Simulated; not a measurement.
# Hf chain started as a dimerised line: one chain at several levels of theory, part 3 of 4

Aim: how far do the period, the moment and the conductance of the Hf chain started as a dimerised line depend on the functional, the datasets and spin-orbit coupling, and at what cost?

DFT PBE, plane waves, PAW; relaxation of a chain's period (the session's first sound run).

So far, conductance of the lead as this run defines it (G₀): step 3 (bands of the perfect wire, level PBE, cutoff 420 eV) 0.0123; step 5 (r2SCAN, cutoff 500 eV) 1.9e-5.

### 6. The relaxed wire

This step: DFT RPBE, plane waves, PAW; relaxation of a chain's period.

The relaxation is repeated under another functional. RPBE strengthens the exchange enhancement and tends to longer, weaker bonds than PBE.

input.yaml reads:

```yaml
crystal:
  lattice:
    - [7.5, 0.0, 0.0]
    - [0.0, 7.5, 0.0]
    - [0.0, 0.0, 6.65]
  atoms:
    - { symbol: Hf, position: [0.5, 0.5, 0.0], spin: 1.0 }
    - { symbol: Hf, position: [0.5, 0.5, 0.45], spin: 1.0 }
magnetization:
  spin_polarized: true
kpoints:
  mp_grid: { grid: [1, 1, 13] }
scf:
  occupations: { method: fermi_dirac, width: 0.05 }
hamiltonian:
  xc: rpbe
relax:
  cell: { fix: [a, b, alpha, beta, gamma] }
  max_steps: 60
```

The run is started by

```console
> dft run input.yaml --threads 4 --pin off --max-ram 8192MiB --backend cpu --events-out ev --progress --plain --runs-dir out
```

Numbers of over 12 decimals in the logs are rounded to 6 here.

Log:

```text
[...]
Crystal: 2 atoms, lattice volume = 374.062 Å³
Basis set: ecut = 420 eV, 7343 PW (Γ), exchange–correlation on 108×108×90 points (8 copies of the dense FFT grid, shifted against one another)
Bands: 33, of which v1, the nominal top of the filled ones, is band 26 counted from 1 (25 counted from 0)
Symmetry: 16 space group operations
[...]
0.000000      -0.310149       0.000000
        0.000000       0.000000       0.000476
  P = ⅓ Tr σ = -0.2066 GPa (-2.066 kbar)
--- Relaxed structure (9 steps of the walk, 8 accepted, 1 SCFs on fresh bases) ---
[...]
cell:  # Å, volume = 302.6838 Å³
    - [7.5, 0.0, 0.0]
    - [0.0, 7.5, 0.0]
    - [0.0, 0.0, 5.381045]
  atoms:
    - { symbol: Hf, position: [0.5, 0.5, 0.00213533] }
    - { symbol: Hf, position: [0.5, 0.5, 0.447865] }
[key lines of the parts left out:]
SCF converged after 8 iterations
Magnetization: 0.0000 μB (26.0000 up, 26.0000 down)
Free energy (F): -31459.788380 eV
Fermi energy:    0.360875 eV
```

Run time: 89 s. Hardware: 4 threads of Arm Neoverse V1, shared host; peak memory 0.95 GiB.

Step by step:

| step | energy less that of the first step (eV) | largest force component (eV/Å) | pressure (GPa) | volume (Å³) |
| --- | --- | --- | --- | --- |
| 1 | 0.0000 | 1.1807 | -1.02 | 374.06 |
| 2 | -0.2578 | 0.5172 | -0.60 | 360.38 |
| 3 | -0.5373 | 1.2961 | -1.46 | 345.42 |
| 4 | -0.8590 | 1.4953 | -0.34 | 326.94 |
| 5 | -1.0966 | 0.1490 | -0.50 | 308.82 |
| 6 | -1.0581 | 0.2123 | 0.44 | 292.37 |
| 7 | -1.1122 | 0.0610 | -0.23 | 303.71 |
| 8 | -1.1128 | 0.0220 | -0.21 | 302.83 |
| 9 | -1.1128 | 0.0005 | -0.21 | 302.68 |
| 10* | -1.1107 | 0.0038 | -0.21 | 302.68 |

Relaxation steps marked * repeat the geometry before them on a plane-wave basis chosen anew for their cell, so energy and pressure can jump there. Relaxation step 6 was tried and not accepted.

Forces are held to the 16 operations that the run works with; a distortion that breaks them can't arise in this run.

| cell as run | before | after | change |
| --- | --- | --- | --- |
| c (Å) | 6.650 | 5.381 | -19.1 % |

The atoms that moved most (Å, along periodic axes as changes of fractional coordinates times the final cell, across vacuum about the mean position):

| atom | dx | dy | dz | length |
| --- | --- | --- | --- | --- |
| Hf1 | 0.000 | 0.000 | 0.011 | 0.011 |
| Hf2 | 0.000 | 0.000 | -0.011 | 0.011 |

The relaxed structure:

```
Hf
1.0
     7.50000    0.00000    0.00000
     0.00000    7.50000    0.00000
     0.00000    0.00000    5.38105
Hf
2
Direct
  0.50000 0.50000 0.00214
  0.50000 0.50000 0.44786
```

The cell's length comes to 5.381 Å, +1.3 % against the first run, with no moment. That is -19 % against the start, more than a small adjustment.

### 7. The wire at its relaxed period, level RPBE, cutoff 420 eV

This step: DFT RPBE, plane waves, PAW; channels and complex bands of a perfect chain.

The channels are counted again under RPBE, at the period that it gave.

input.yaml reads:

```yaml
crystal:
  lattice:
    - [7.5, 0.0, 0.0]
    - [0.0, 7.5, 0.0]
    - [0.0, 0.0, 5.3810452892]
  atoms:
    - { symbol: Hf, position: [0.5, 0.5, 0.002135328] }
    - { symbol: Hf, position: [0.5, 0.5, 0.447864672] }
kpoints:
  mp_grid: { grid: [1, 1, 15] }
  band_path: { path: ["Γ", Z], npoints: 60 }
scf:
  occupations: { method: fermi_dirac, width: 0.05 }
hamiltonian:
  xc: rpbe
output:
  transmission:
    e_range: [-2, 2]
    de: 0.035
    kmesh: [1, 1]
    reduced_basis: true
    leads: [[0, 0]]
  dos: { projected: true, e_range: [-6, 4] }
```

Log:

```text
[...]
Crystal: 2 atoms, lattice volume = 302.684 Å³
Basis set: ecut = 420 eV, 5937 PW (Γ)
Bands: 32, of which v1, the nominal top of the filled ones, is band 26 counted from 1 (25 counted from 0)
Symmetry: 16 space group operations
[...]
k-points: 8 of 15
[...]
--- Transmission ---
  basis      : 497 plane waves across, 7 finite elements along
  points     : 1, standing for a mesh of 1 x 1
[...]
crystal 0  : Hf2, at the sites [0, 0], period 5.3810 Å: whole cells are its period
[...]
filled         : 0.1 meV over the level at which it is neutral
    channels       : 0.000000e0 a spin
[...]
slowest decay  : 0.0871 /Å at (0.0000, 0.0000)
[key lines of the parts left out:]
SCF converged after 8 iterations
Free energy (F): -31459.788606 eV
Fermi energy:    0.361730 eV
```

The job ended after 58 s (4 threads; peak memory 0.65 GiB).

At the computed energy nearest the Fermi level there are 0 channels a spin, and the thermal average gives 0.00149 G₀; the gap is 0.40 eV.

### 8. The relaxed wire

This step: DFT LDA, plane waves, PAW; relaxation of a chain's period.

The relaxation is repeated under another functional. LDA has no gradient terms and tends to overbind, so it marks the short end of the likely bond lengths.

input.yaml reads:

```yaml
crystal:
  lattice:
    - [7.5, 0.0, 0.0]
    - [0.0, 7.5, 0.0]
    - [0.0, 0.0, 6.65]
  atoms:
    - { symbol: Hf, position: [0.5, 0.5, 0.0], spin: 1.0 }
    - { symbol: Hf, position: [0.5, 0.5, 0.45], spin: 1.0 }
magnetization:
  spin_polarized: true
kpoints:
  mp_grid: { grid: [1, 1, 13] }
scf:
  occupations: { method: fermi_dirac, width: 0.05 }
hamiltonian:
  xc: lda
relax:
  cell: { fix: [a, b, alpha, beta, gamma] }
  max_steps: 60
```

Log:

```text
[...]
Crystal: 2 atoms, lattice volume = 374.062 Å³
Basis set: ecut = 420 eV, 7343 PW (Γ)
Bands: 33, of which v1, the nominal top of the filled ones, is band 26 counted from 1 (25 counted from 0)
Symmetry: 16 space group operations
[...]
k-points: 7 of 13
[...]
Starting moments: Σ|m| = 2 μB on 2 of 2 sites
[...]
0.000000       0.000000       0.008208
  P = ⅓ Tr σ = -0.2554 GPa (-2.554 kbar)
--- Relaxed structure (9 steps of the walk, 9 accepted, 1 SCFs on fresh bases) ---
[...]
cell:  # Å, volume = 288.9565 Å³
    - [7.5, 0.0, 0.0]
    - [0.0, 7.5, 0.0]
    - [0.0, 0.0, 5.137004]
  atoms:
    - { symbol: Hf, position: [0.5, 0.5, -0.00303285] }
    - { symbol: Hf, position: [0.5, 0.5, 0.453033] }
[key lines of the parts left out:]
SCF converged after 7 iterations
Magnetization: 0.0000 μB (26.0000 up, 26.0000 down)
Free energy (F): -30944.675811 eV
Fermi energy:    0.105669 eV
```

It took 44 s on 4 threads; peak memory 0.71 GiB.

Step by step:

| step | energy less that of the first step (eV) | largest force component (eV/Å) | pressure (GPa) | volume (Å³) |
| --- | --- | --- | --- | --- |
| 1 | 0.0000 | 1.2563 | -1.35 | 374.06 |
| 2 | -0.4925 | 1.2881 | -1.82 | 355.84 |
| 3 | -1.3316 | 0.1275 | -1.18 | 337.86 |
| 4 | -1.6654 | 0.5622 | -0.98 | 319.59 |
| 5 | -1.9413 | 0.4898 | -1.00 | 301.21 |
| 6 | -1.9939 | 0.5525 | 0.32 | 283.01 |
| 7 | -2.0258 | 0.0794 | -0.28 | 288.87 |
| 8 | -2.0261 | 0.0114 | -0.26 | 289.06 |
| 9 | -2.0261 | 0.0013 | -0.26 | 288.96 |
| 10* | -2.0238 | 0.0064 | -0.26 | 288.96 |

Relaxation steps marked * repeat the geometry before them on a plane-wave basis chosen anew for their cell, so energy and pressure can jump there.

Forces are held to the 16 operations that the run works with; a distortion that breaks them can't arise in this run.

| cell as run | before | after | change |
| --- | --- | --- | --- |
| c (Å) | 6.650 | 5.137 | -22.8 % |

The atoms that moved most (Å, along periodic axes as changes of fractional coordinates times the final cell, across vacuum about the mean position):

| atom | dx | dy | dz | length |
| --- | --- | --- | --- | --- |
| Hf1 | 0.000 | 0.000 | -0.016 | 0.016 |
| Hf2 | 0.000 | 0.000 | 0.016 | 0.016 |

Final coordinates:

```
Hf
1.0
     7.50000    0.00000    0.00000
     0.00000    7.50000    0.00000
     0.00000    0.00000    5.13700
Hf
2
Direct
  0.50000 0.50000 0.99697
  0.50000 0.50000 0.45303
```

The cell's length comes to 5.137 Å, -3.3 % against the first run, with no moment. That is -23 % against the start, more than a small adjustment.

### 9. The perfect wire, level LDA, cutoff 420 eV

This step: DFT LDA, plane waves, PAW; channels and complex bands of a perfect chain.

The channels are counted again under LDA, at the period that it gave.

input.yaml reads:

```yaml
crystal:
  lattice:
    - [7.5, 0.0, 0.0]
    - [0.0, 7.5, 0.0]
    - [0.0, 0.0, 5.1370042262]
  atoms:
    - { symbol: Hf, position: [0.5, 0.5, 0.996967152] }
    - { symbol: Hf, position: [0.5, 0.5, 0.453032848] }
kpoints:
  mp_grid: { grid: [1, 1, 16] }
  band_path: { path: ["Γ", Z], npoints: 60 }
scf:
  occupations: { method: fermi_dirac, width: 0.05 }
hamiltonian:
  xc: lda
output:
  transmission:
    e_range: [-2, 2]
    de: 0.035
    kmesh: [1, 1]
    reduced_basis: true
    leads: [[0, 0]]
  dos: { projected: true, e_range: [-6, 4] }
```

Log:

```text
[...]
Crystal: 2 atoms, lattice volume = 288.956 Å³
Basis set: ecut = 420 eV, 5689 PW (Γ)
Bands: 32, of which v1, the nominal top of the filled ones, is band 26 counted from 1 (25 counted from 0)
Symmetry: 16 space group operations
[...]
k-points: 9 of 16
[...]
--- Transmission ---
  basis      : 497 plane waves across, 7 finite elements along
  points     : 1, standing for a mesh of 1 x 1
[...]
crystal 0  : Hf2, at the sites [0, 0], period 5.1370 Å: whole cells are its period
[...]
filled         : 0.1 meV over the level at which it is neutral
    channels       : 0.000000e0 a spin
[...]
slowest decay  : 0.0426 /Å at (0.0000, 0.0000)
[key lines of the parts left out:]
SCF converged after 8 iterations
Free energy (F): -30944.676632 eV
Fermi energy:    0.106716 eV
```

Run time: 54 s. Hardware: 4 threads; peak memory 0.63 GiB; 3.3 min of CPU time.

Table of open channels of the lead, one spin by energy, zero at the Fermi level:

| energy (eV) | open channels of the lead, one spin |
| --- | --- |
| -2.000 | 1 |
| -1.790 | 1 |
| -1.615 | 1 |
| -1.405 | 1 |
| -1.195 | 3 |
| -0.985 | 4 |
| -0.810 | 4 |
| -0.600 | 4 |
| -0.390 | 4 |
| -0.215 | 2 |
| -0.005 | 0 |
| 0.205 | 2 |
| 0.415 | 2 |
| 0.590 | 4 |
| 0.800 | 5 |
| 1.010 | 4 |
| 1.185 | 4 |
| 1.395 | 2 |
| 1.605 | 4 |
| 1.815 | 3 |

At the computed energy nearest the Fermi level there are 0 channels a spin, and the thermal average gives 0.426 G₀; the gap is 0.11 eV.

For the conductance of the lead as this run defines it, step 3 gave 0.0123 G₀; this run, with LDA and another cell, gives 0.426 G₀.

### 10. The series together

Times are for 4 threads of Arm Neoverse V1, shared host. Results by setting:

| no. | level | conductance of the lead as this run defines it (G₀) | time | memory (GiB) |
| --- | --- | --- | --- | --- |
| 1 | PBE | 0.01226 | 60 s | 0.66 |
| 2 | r2SCAN | 1.87e-5 | 89 s | 1.2 |
| 3 | RPBE | 0.001493 | 58 s | 0.65 |
| 4 | LDA | 0.4259 | 54 s | 0.63 |

### 11. Relaxation of atoms and period, cutoff 1143 eV

This step: DFT PBE, plane waves, norm-conserving; relaxation of a chain's period.

The same functional on other atomic datasets tests how far the result hangs on the treatment of the cores. Against the first PBE run of this kind, the cutoff is 1143 eV against 420.

input.yaml reads:

```yaml
crystal:
  lattice:
    - [7.5, 0.0, 0.0]
    - [0.0, 7.5, 0.0]
    - [0.0, 0.0, 6.65]
  atoms:
    - { symbol: Hf, position: [0.5, 0.5, 0.0], spin: 1.0 }
    - { symbol: Hf, position: [0.5, 0.5, 0.45], spin: 1.0 }
magnetization:
  spin_polarized: true
kpoints:
  mp_grid: { grid: [1, 1, 13] }
scf:
  occupations: { method: fermi_dirac, width: 0.05 }
hamiltonian:
  xc: pbe
  pseudopotentials: { kind: nc }
relax:
  cell: { fix: [a, b, alpha, beta, gamma] }
  max_steps: 60
```

Log:

```text
[...]
Crystal: 2 atoms, lattice volume = 374.062 Å³
Basis set: ecut = 1143 eV, 32885 PW (Γ), exchange–correlation on 180×180×150 points (8 copies of the dense FFT grid, shifted against one another)
Bands: 33, of which v1, the nominal top of the filled ones, is band 26 counted from 1 (25 counted from 0)
Symmetry: 16 space group operations
[...]
0.000000       0.000000      -0.006592
  P = ⅓ Tr σ = -0.2268 GPa (-2.268 kbar)
--- Relaxed structure (9 steps of the walk, 8 accepted, 1 SCFs on fresh bases) ---
[...]
cell:  # Å, volume = 298.4778 Å³
    - [7.5, 0.0, 0.0]
    - [0.0, 7.5, 0.0]
    - [0.0, 0.0, 5.306272]
  atoms:
    - { symbol: Hf, position: [0.5, 0.5, -0.000145384] }
    - { symbol: Hf, position: [0.5, 0.5, 0.450145] }
[key lines of the parts left out:]
SCF converged after 6 iterations
Magnetization: 0.0000 μB (26.0000 up, 26.0000 down)
Free energy (F): -14471.492635 eV
Fermi energy:    0.441214 eV
```

It took 3.3 min on 4 threads; peak memory 2.1 GiB; 13 min of CPU time.

The cell's length comes to 5.306 Å, -0.1 % against the first run, with no moment. That is -20 % against the start, more than a small adjustment.

### 12. Relaxing the period

This step: DFT PBE, plane waves, PAW; relaxation of a chain's period.

No moment formed, so a run without spin should agree; this checks it and saves time.

input.yaml, the sections that differ from step 11:

```yaml
crystal:
  lattice:
    - [7.5, 0.0, 0.0]
    - [0.0, 7.5, 0.0]
    - [0.0, 0.0, 6.65]
  atoms:
    - { symbol: Hf, position: [0.5, 0.5, 0.0] }
    - { symbol: Hf, position: [0.5, 0.5, 0.45] }
hamiltonian:
  xc: pbe
# kpoints, scf, relax: as in step 11
# magnetization: removed
```

Log:

```text
[...]
Crystal: 2 atoms, lattice volume = 374.062 Å³
Basis set: ecut = 420 eV, 7343 PW (Γ), exchange–correlation on 108×108×90 points (8 copies of the dense FFT grid, shifted against one another)
Bands: 32, of which v1, the nominal top of the filled ones, is band 26 counted from 1 (25 counted from 0)
Symmetry: 16 space group operations
[...]
k-points: 7 of 13
[...]
-0.336123       0.000000       0.000000
        0.000000      -0.336123       0.000000
        0.000000       0.000000      -0.000459
  P = ⅓ Tr σ = -0.2242 GPa (-2.242 kbar)
--- Relaxed structure (11 steps of the walk, 10 accepted, 1 SCFs on fresh bases) ---
[...]
cell:  # Å, volume = 298.6990 Å³
    - [7.5, 0.0, 0.0]
    - [0.0, 7.5, 0.0]
    - [0.0, 0.0, 5.310204]
  atoms:
    - { symbol: Hf, position: [0.5, 0.5, 0.000307581] }
    - { symbol: Hf, position: [0.5, 0.5, 0.449692] }
[key lines of the parts left out:]
SCF converged after 7 iterations
Free energy (F): -31434.470120 eV
Fermi energy:    0.287035 eV
```

It took 18 s on 4 threads; peak memory 0.65 GiB.

The cell's length comes to 5.310 Å, +0.0 % against the first run, with spin left out. That is -20 % against the start, more than a small adjustment.

### 13. The series together

Times are for 4 threads of Arm Neoverse V1, shared host. The runs compared:

| no. | level | cell length along the wire (Å) | time | memory (GiB) |
| --- | --- | --- | --- | --- |
| 1 | PBE | 5.310 | 45 s | 0.76 |
| 2 | r2SCAN | 5.308 | 2.4 min | 1.5 |
| 3 | RPBE | 5.381 | 89 s | 0.95 |
| 4 | LDA | 5.137 | 44 s | 0.71 |
| 5 | PBE, NC files | 5.306 | 3.3 min | 2.1 |
| 6 | PBE, no spin | 5.310 | 18 s | 0.65 |

(Continued in part 4 of 4.)

[Logs are printed without paths, hosts, clocks, repeated set-up lines and the standing remarks that a program may print on its own settings, such as how far it seeks lower states.]

[Hosts, paths, dates, database ids (printed as entryN), source tags and the programs' standing remarks are cut or masked in the printed files.]
